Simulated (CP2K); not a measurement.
# Near-edge X-ray absorption of formamide by TDDFT, part 2 of 3

Aim: the absorption lines of gas-phase formamide (C K and O K edges), atom by atom, and how they depend on functional, basis and the core-level correction.

CP2K 2026.2; core excitations of formamide by linear-response TDDFT with core-valence separation.

So far. Step 2 (Relaxing the start structure): The optimisation converged. Bond lengths (Å): N1–C2 1.365, C2–O3 1.228, N–H 1.013 to 1.015, C–H 1.113. Step 4 (GW2X correction, C K edge): Against PBEh(45%) in aug-cc-pVTZ, the leading line moves by +5.76 eV, to 288.54 eV.

## Step 5: O K edge, PBEh(45%), aug-cc-pVTZ

Level of this step: core excitations by linear-response TDDFT with core-valence separation, all-electron GAPW, PBEh(45%) (CP2K).

One atom of each bonding pattern is excited: O3 (bonded to C).

File run.inp:

```
&GLOBAL
  PROJECT mol
  RUN_TYPE ENERGY
  PRINT_LEVEL LOW
  PREFERRED_DIAG_LIBRARY SCALAPACK
&END GLOBAL
&FORCE_EVAL
  &DFT
    BASIS_SET_FILE_NAME EMSL_BASIS_SETS
    POTENTIAL_FILE_NAME POTENTIAL
    AUTO_BASIS RI_XAS MEDIUM
    CHARGE 0
    &MGRID
      CUTOFF 300
      REL_CUTOFF 50
      NGRIDS 5
    &END MGRID
    &QS
      METHOD GAPW
    &END QS
    &POISSON
      PERIODIC NONE
      PSOLVER WAVELET
    &END POISSON
    &SCF
      SCF_GUESS RESTART
      EPS_SCF 1.0E-07
      MAX_SCF 60
    &END SCF
    &XC
      &XC_FUNCTIONAL
        &HYB_GGA_XC_PBEH
          _BETA 0.45
        &END HYB_GGA_XC_PBEH
      &END XC_FUNCTIONAL
      &HF
        FRACTION 0.45
        &MEMORY
          MAX_MEMORY 3000
        &END MEMORY
      &END HF
    &END XC
    &XAS_TDP
      &DONOR_STATES
        DEFINE_EXCITED BY_INDEX
        ATOM_LIST 3
        STATE_TYPES 1s
        N_SEARCH 3
        LOCALIZE
      &END DONOR_STATES
      TAMM_DANCOFF T
      N_EXCITED 30
      GRID O 150 200
      &KERNEL
        RI_REGION 3
        &XC_FUNCTIONAL
          &HYB_GGA_XC_PBEH
            _BETA 0.45
          &END HYB_GGA_XC_PBEH
        &END XC_FUNCTIONAL
        &EXACT_EXCHANGE
          FRACTION 0.45
        &END EXACT_EXCHANGE
      &END KERNEL
    &END XAS_TDP
    &LOCALIZE
    &END LOCALIZE
  &END DFT
  &SUBSYS
    &CELL
      ABC 11 11 11
      PERIODIC NONE
    &END CELL
    &TOPOLOGY
      &CENTER_COORDINATES
      &END CENTER_COORDINATES
    &END TOPOLOGY
    &COORD
      N    -0.690792   -0.059231    0.083151
      C     0.660126    0.057792   -0.071251
      O     1.443519   -0.887192   -0.101784
      H    -1.104081   -0.983080    0.166360
      H    -1.294751    0.753936    0.090740
      H     0.985980    1.117775   -0.167216
    &END COORD
    &KIND N
      BASIS_SET aug-cc-pVTZ
      POTENTIAL ALL
    &END KIND
    &KIND C
      BASIS_SET aug-cc-pVTZ
      POTENTIAL ALL
    &END KIND
    &KIND O
      BASIS_SET aug-cc-pVTZ
      POTENTIAL ALL
    &END KIND
    &KIND H
      BASIS_SET aug-cc-pVTZ
      POTENTIAL ALL
    &END KIND
  &END SUBSYS
&END FORCE_EVAL
```

Launch:

```bash
OMP_NUM_THREADS=2 cp2k.psmp -i run.inp -o run.out
```

Numbers of over 12 decimals in the logs are rounded to 6 here.

The log of the run:

```text
 [... SCF ...]
 Total energy:                                              -169.776259
 [...]
  # Start of calculations for donor state of type 1s for atom   3 of kind O
    The following localized MO(s) have been associated with the donor state(s)
    based on the overlap with the components of a minimal STO basis:
                                             Spin   MO index     overlap(sum)
                                                1          1          1.00024
    The next best overlap for spin 1 is 0.00000 for MO with index    1
    Mulliken population analysis retricted to the associated MO(s) yields:
                                                  Spin  MO index     charge
                                                     1         1      1.001
    Calculations done:
    First singlet XAS excitation energy (eV):                526.962063
  !===========================================================================!
  !     End of TDDFPT driven X-rays absorption spectroscopy calculations      !
  !===========================================================================!
 ENERGY| Total FORCE_EVAL ( QS ) energy [hartree]           -169.776259
```

It took 26 s on 2 threads of Arm Neoverse V1, shared host; peak memory 2.2 GiB.

207 basis functions. The leading line of an atom is its first one with 35 % of the strongest within 2.5 eV of its lowest line over the strength cut. The first lines with a strength over 0.0015, states within 0.01 eV together:

```
            atom  energy (eV)  states  strength, one atom
O3 (bonded to C)       526.96       1              0.0395
                       530.19       1              0.0027
                       531.95       1              0.0035
                       532.31       1              0.0026
                       533.04       1              0.0054
                       533.75       1              0.0034
                       533.86       1              0.0051
```

On this uncorrected scale the thresholds (GW2X ionisation energy less its shift, from the run below) lie at O3 532.0 eV; lines above them are discretised continuum.

Broadened with Gaussians of full width 0.5 eV, alike atoms added (oscillator strength per eV; rows of zeros left out):

| E (eV) | sum |
| --- | --- |
| 526.50 | 0.007 |
| 526.75 | 0.045 |
| 527.00 | 0.073 |
| 527.25 | 0.030 |
| 527.50 | 0.003 |
| 529.75 | 0.001 |
| 530.00 | 0.003 |
| 530.25 | 0.005 |
| 530.50 | 0.002 |
| 530.75 | 0.001 |
| 531.00 | 0.001 |
| 531.25 | 0.001 |
| 531.50 | 0.001 |
| 531.75 | 0.005 |
| 532.00 | 0.008 |
| 532.25 | 0.007 |
| 532.50 | 0.004 |
| 532.75 | 0.005 |
| 533.00 | 0.012 |
| 533.25 | 0.009 |
| 533.50 | 0.008 |
| 533.75 | 0.016 |
| 534.00 | 0.017 |
| 534.25 | 0.017 |
| 534.50 | 0.011 |
| 534.75 | 0.004 |
| 535.00 | 0.006 |
| 535.25 | 0.005 |
| 535.50 | 0.003 |
| 535.75 | 0.004 |
| 536.00 | 0.006 |
| 536.25 | 0.008 |
| 536.50 | 0.015 |
| 536.75 | 0.012 |
| 537.00 | 0.008 |
| 537.25 | 0.011 |
| 537.50 | 0.006 |
| 537.75 | 0.001 |
| 538.00 | 0.002 |
| 538.25 | 0.009 |
| 538.50 | 0.018 |
| 538.75 | 0.016 |
| 539.00 | 0.011 |
| 539.25 | 0.020 |
| 539.50 | 0.019 |
| 539.75 | 0.009 |

## Step 6: GW2X correction, O K edge

Changed: GW2X switched on. The orbitals of the earlier run with this functional and basis are copied in, so most of the SCF is skipped.

run.inp: that of step 5 with these lines changed.

```diff
@@ -64,2 +64,4 @@
       &END KERNEL
+      &GW2X
+      &END GW2X
     &END XAS_TDP
```

The log of the run:

```text
 [... SCF ...]
 Total energy:                                              -169.776259
 [...]
  # Start of calculations for donor state of type 1s for atom   3 of kind O
    The following localized MO(s) have been associated with the donor state(s)
    based on the overlap with the components of a minimal STO basis:
                                             Spin   MO index     overlap(sum)
                                                1          1          1.00024
[...]
5                       -0.003433
      Final GW2X shift for this donor MO (eV):   3.051282
    Calculations done:
    First singlet XAS excitation energy (eV):                530.013344
    Ionization potentials for XPS (GW2X):                    535.057225
  !===========================================================================!
  !     End of TDDFPT driven X-rays absorption spectroscopy calculations      !
  !===========================================================================!
 ENERGY| Total FORCE_EVAL ( QS ) energy [hartree]           -168.992435
```

The job ended after 29 s (2 threads; peak memory 2.5 GiB).

The closing ENERGY line (-168.992 Ha) differs from the SCF total energy (-169.776 Ha); it is printed after the GW2X step and isn't used here.

Against PBEh(45%) in aug-cc-pVTZ, the leading line moves by +3.05 eV, to 530.01 eV.

```csv
atom,GW2X shift (eV),core ionisation energy (eV),leading line (eV),term value (eV)
O3,3.05,535.06,530.01,5.05
```

## Step 7: Another functional, C K edge

Changed: functional from PBEh(45%) to PBE0.

File run.inp:

```
&GLOBAL
  PROJECT mol
  RUN_TYPE ENERGY
  PRINT_LEVEL LOW
  PREFERRED_DIAG_LIBRARY SCALAPACK
&END GLOBAL
&FORCE_EVAL
  &DFT
    BASIS_SET_FILE_NAME EMSL_BASIS_SETS
    POTENTIAL_FILE_NAME POTENTIAL
    AUTO_BASIS RI_XAS MEDIUM
    CHARGE 0
    &MGRID
      CUTOFF 300
      REL_CUTOFF 50
      NGRIDS 5
    &END MGRID
    &QS
      METHOD GAPW
    &END QS
    &POISSON
      PERIODIC NONE
      PSOLVER WAVELET
    &END POISSON
    &SCF
      SCF_GUESS ATOMIC
      EPS_SCF 1.0E-07
      MAX_SCF 60
    &END SCF
    &XC
      &XC_FUNCTIONAL
        &HYB_GGA_XC_PBEH
        &END HYB_GGA_XC_PBEH
      &END XC_FUNCTIONAL
      &HF
        FRACTION 0.25
        &MEMORY
          MAX_MEMORY 3000
        &END MEMORY
      &END HF
    &END XC
    &XAS_TDP
      &DONOR_STATES
        DEFINE_EXCITED BY_INDEX
        ATOM_LIST 2
        STATE_TYPES 1s
        N_SEARCH 3
        LOCALIZE
      &END DONOR_STATES
      TAMM_DANCOFF T
      N_EXCITED 30
      GRID C 150 200
      &KERNEL
        RI_REGION 3
        &XC_FUNCTIONAL
          &HYB_GGA_XC_PBEH
          &END HYB_GGA_XC_PBEH
        &END XC_FUNCTIONAL
        &EXACT_EXCHANGE
          FRACTION 0.25
        &END EXACT_EXCHANGE
      &END KERNEL
    &END XAS_TDP
    &LOCALIZE
    &END LOCALIZE
  &END DFT
  &SUBSYS
    &CELL
      ABC 11 11 11
      PERIODIC NONE
    &END CELL
    &TOPOLOGY
      &CENTER_COORDINATES
      &END CENTER_COORDINATES
    &END TOPOLOGY
    &COORD
      N    -0.690792   -0.059231    0.083151
      C     0.660126    0.057792   -0.071251
      O     1.443519   -0.887192   -0.101784
      H    -1.104081   -0.983080    0.166360
      H    -1.294751    0.753936    0.090740
      H     0.985980    1.117775   -0.167216
    &END COORD
    &KIND N
      BASIS_SET aug-cc-pVTZ
      POTENTIAL ALL
    &END KIND
    &KIND C
      BASIS_SET aug-cc-pVTZ
      POTENTIAL ALL
    &END KIND
    &KIND O
      BASIS_SET aug-cc-pVTZ
      POTENTIAL ALL
    &END KIND
    &KIND H
      BASIS_SET aug-cc-pVTZ
      POTENTIAL ALL
    &END KIND
  &END SUBSYS
&END FORCE_EVAL
```

The log of the run:

```text
 [... SCF ...]
 Total energy:                                              -169.773675
 [...]
  # Start of calculations for donor state of type 1s for atom   2 of kind C
    The following localized MO(s) have been associated with the donor state(s)
    based on the overlap with the components of a minimal STO basis:
                                             Spin   MO index     overlap(sum)
                                                1          3          1.01035
    The next best overlap for spin 1 is 0.00000 for MO with index    1
    Mulliken population analysis retricted to the associated MO(s) yields:
                                                  Spin  MO index     charge
                                                     1         3      1.012
    Calculations done:
    First singlet XAS excitation energy (eV):                277.831957
  !===========================================================================!
  !     End of TDDFPT driven X-rays absorption spectroscopy calculations      !
  !===========================================================================!
 ENERGY| Total FORCE_EVAL ( QS ) energy [hartree]           -169.773675
```

The job ended after 68 s (2 threads; peak memory 2.3 GiB; 2 min of CPU time).

Against PBEh(45%) in aug-cc-pVTZ, the leading line moves by -4.95 eV, to 277.83 eV; the strength of C2's goes from 0.0755 to 0.0599. The next line of C2 over the strength cut lies 1.84 eV higher, against 3.62.

## Step 8: Another functional, O K edge

Changed: functional from PBEh(45%) to PBE.

run.inp: that of step 5 with these lines changed.

```diff
@@ -25,3 +25,3 @@
     &SCF
-      SCF_GUESS RESTART
+      SCF_GUESS ATOMIC
       EPS_SCF 1.0E-07
@@ -31,12 +31,5 @@
       &XC_FUNCTIONAL
-        &HYB_GGA_XC_PBEH
-          _BETA 0.45
-        &END HYB_GGA_XC_PBEH
+        &PBE
+        &END PBE
       &END XC_FUNCTIONAL
-      &HF
-        FRACTION 0.45
-        &MEMORY
-          MAX_MEMORY 3000
-        &END MEMORY
-      &END HF
     &END XC
@@ -56,9 +49,5 @@
         &XC_FUNCTIONAL
-          &HYB_GGA_XC_PBEH
-            _BETA 0.45
-          &END HYB_GGA_XC_PBEH
+          &PBE
+          &END PBE
         &END XC_FUNCTIONAL
-        &EXACT_EXCHANGE
-          FRACTION 0.45
-        &END EXACT_EXCHANGE
       &END KERNEL
```

The log of the run:

```text
 [... SCF ...]
 Total energy:                                              -169.775563
 [...]
  # Start of calculations for donor state of type 1s for atom   3 of kind O
    The following localized MO(s) have been associated with the donor state(s)
    based on the overlap with the components of a minimal STO basis:
                                             Spin   MO index     overlap(sum)
                                                1          1          1.00127
    The next best overlap for spin 1 is 0.00000 for MO with index    1
    Mulliken population analysis retricted to the associated MO(s) yields:
                                                  Spin  MO index     charge
                                                     1         1      1.002
    Calculations done:
    First singlet XAS excitation energy (eV):                508.919083
  !===========================================================================!
  !     End of TDDFPT driven X-rays absorption spectroscopy calculations      !
  !===========================================================================!
 ENERGY| Total FORCE_EVAL ( QS ) energy [hartree]           -169.775563
```

It took 25 s on 2 threads; peak memory 1 GiB.

For O3 the rule picks another line of the list in the two runs, so no shift is given.

## Step 9: Another basis, C K edge

Changed: basis from aug-cc-pVTZ to 6-311G**.

File run.inp:

```
&GLOBAL
  PROJECT mol
  RUN_TYPE ENERGY
  PRINT_LEVEL LOW
  PREFERRED_DIAG_LIBRARY SCALAPACK
&END GLOBAL
&FORCE_EVAL
  &DFT
    BASIS_SET_FILE_NAME EMSL_BASIS_SETS
    POTENTIAL_FILE_NAME POTENTIAL
    AUTO_BASIS RI_XAS MEDIUM
    CHARGE 0
    &MGRID
      CUTOFF 300
      REL_CUTOFF 50
      NGRIDS 5
    &END MGRID
    &QS
      METHOD GAPW
    &END QS
    &POISSON
      PERIODIC NONE
      PSOLVER WAVELET
    &END POISSON
    &SCF
      SCF_GUESS ATOMIC
      EPS_SCF 1.0E-07
      MAX_SCF 60
    &END SCF
    &XC
      &XC_FUNCTIONAL
        &HYB_GGA_XC_PBEH
          _BETA 0.45
        &END HYB_GGA_XC_PBEH
      &END XC_FUNCTIONAL
      &HF
        FRACTION 0.45
        &MEMORY
          MAX_MEMORY 3000
        &END MEMORY
      &END HF
    &END XC
    &XAS_TDP
      &DONOR_STATES
        DEFINE_EXCITED BY_INDEX
        ATOM_LIST 2
        STATE_TYPES 1s
        N_SEARCH 3
        LOCALIZE
      &END DONOR_STATES
      TAMM_DANCOFF T
      N_EXCITED 30
      GRID C 150 200
      &KERNEL
        RI_REGION 3
        &XC_FUNCTIONAL
          &HYB_GGA_XC_PBEH
            _BETA 0.45
          &END HYB_GGA_XC_PBEH
        &END XC_FUNCTIONAL
        &EXACT_EXCHANGE
          FRACTION 0.45
        &END EXACT_EXCHANGE
      &END KERNEL
    &END XAS_TDP
    &LOCALIZE
    &END LOCALIZE
  &END DFT
  &SUBSYS
    &CELL
      ABC 11 11 11
      PERIODIC NONE
    &END CELL
    &TOPOLOGY
      &CENTER_COORDINATES
      &END CENTER_COORDINATES
    &END TOPOLOGY
    &COORD
      N    -0.690792   -0.059231    0.083151
      C     0.660126    0.057792   -0.071251
      O     1.443519   -0.887192   -0.101784
      H    -1.104081   -0.983080    0.166360
      H    -1.294751    0.753936    0.090740
      H     0.985980    1.117775   -0.167216
    &END COORD
    &KIND N
      BASIS_SET 6-311G**
      POTENTIAL ALL
    &END KIND
    &KIND C
      BASIS_SET 6-311G**
      POTENTIAL ALL
    &END KIND
    &KIND O
      BASIS_SET 6-311G**
      POTENTIAL ALL
    &END KIND
    &KIND H
      BASIS_SET 6-311G**
      POTENTIAL ALL
    &END KIND
  &END SUBSYS
&END FORCE_EVAL
```

The log of the run:

```text
 [... SCF ...]
 Total energy:                                              -169.753284
 [...]
  # Start of calculations for donor state of type 1s for atom   2 of kind C
    The following localized MO(s) have been associated with the donor state(s)
    based on the overlap with the components of a minimal STO basis:
                                             Spin   MO index     overlap(sum)
                                                1          3          1.00031
    The next best overlap for spin 1 is 0.00000 for MO with index    1
    Mulliken population analysis retricted to the associated MO(s) yields:
                                                  Spin  MO index     charge
                                                     1         3      1.001
    Calculations done:
    First singlet XAS excitation energy (eV):                282.939334
  !===========================================================================!
  !     End of TDDFPT driven X-rays absorption spectroscopy calculations      !
  !===========================================================================!
 ENERGY| Total FORCE_EVAL ( QS ) energy [hartree]           -169.753284
```

Run time: 20 s. Hardware: 2 threads; peak memory 1 GiB.

Against PBEh(45%) in aug-cc-pVTZ, the leading line moves by +0.16 eV, to 282.94 eV. The next line of C2 over the strength cut lies 4.03 eV higher, against 3.62.

```csv
atom,energy (eV),states,"strength, one atom"
"C2 (bonded to N, O and H)",282.94,1,0.0757
,286.97,1,0.0262
,287.98,1,0.0041
,291.08,1,0.0049
```

(Continued in part 3 of 3.)

[Banner, clock and machine lines of the logs are left out without a mark of their own.]

[Logs are printed without paths, hosts, clocks, repeated set-up lines and the standing remarks that a program may print on its own settings, such as how far it seeks lower states.]

[Hosts, paths, dates, database ids (printed as entryN), source tags and the programs' standing remarks are cut or masked in the printed files.]
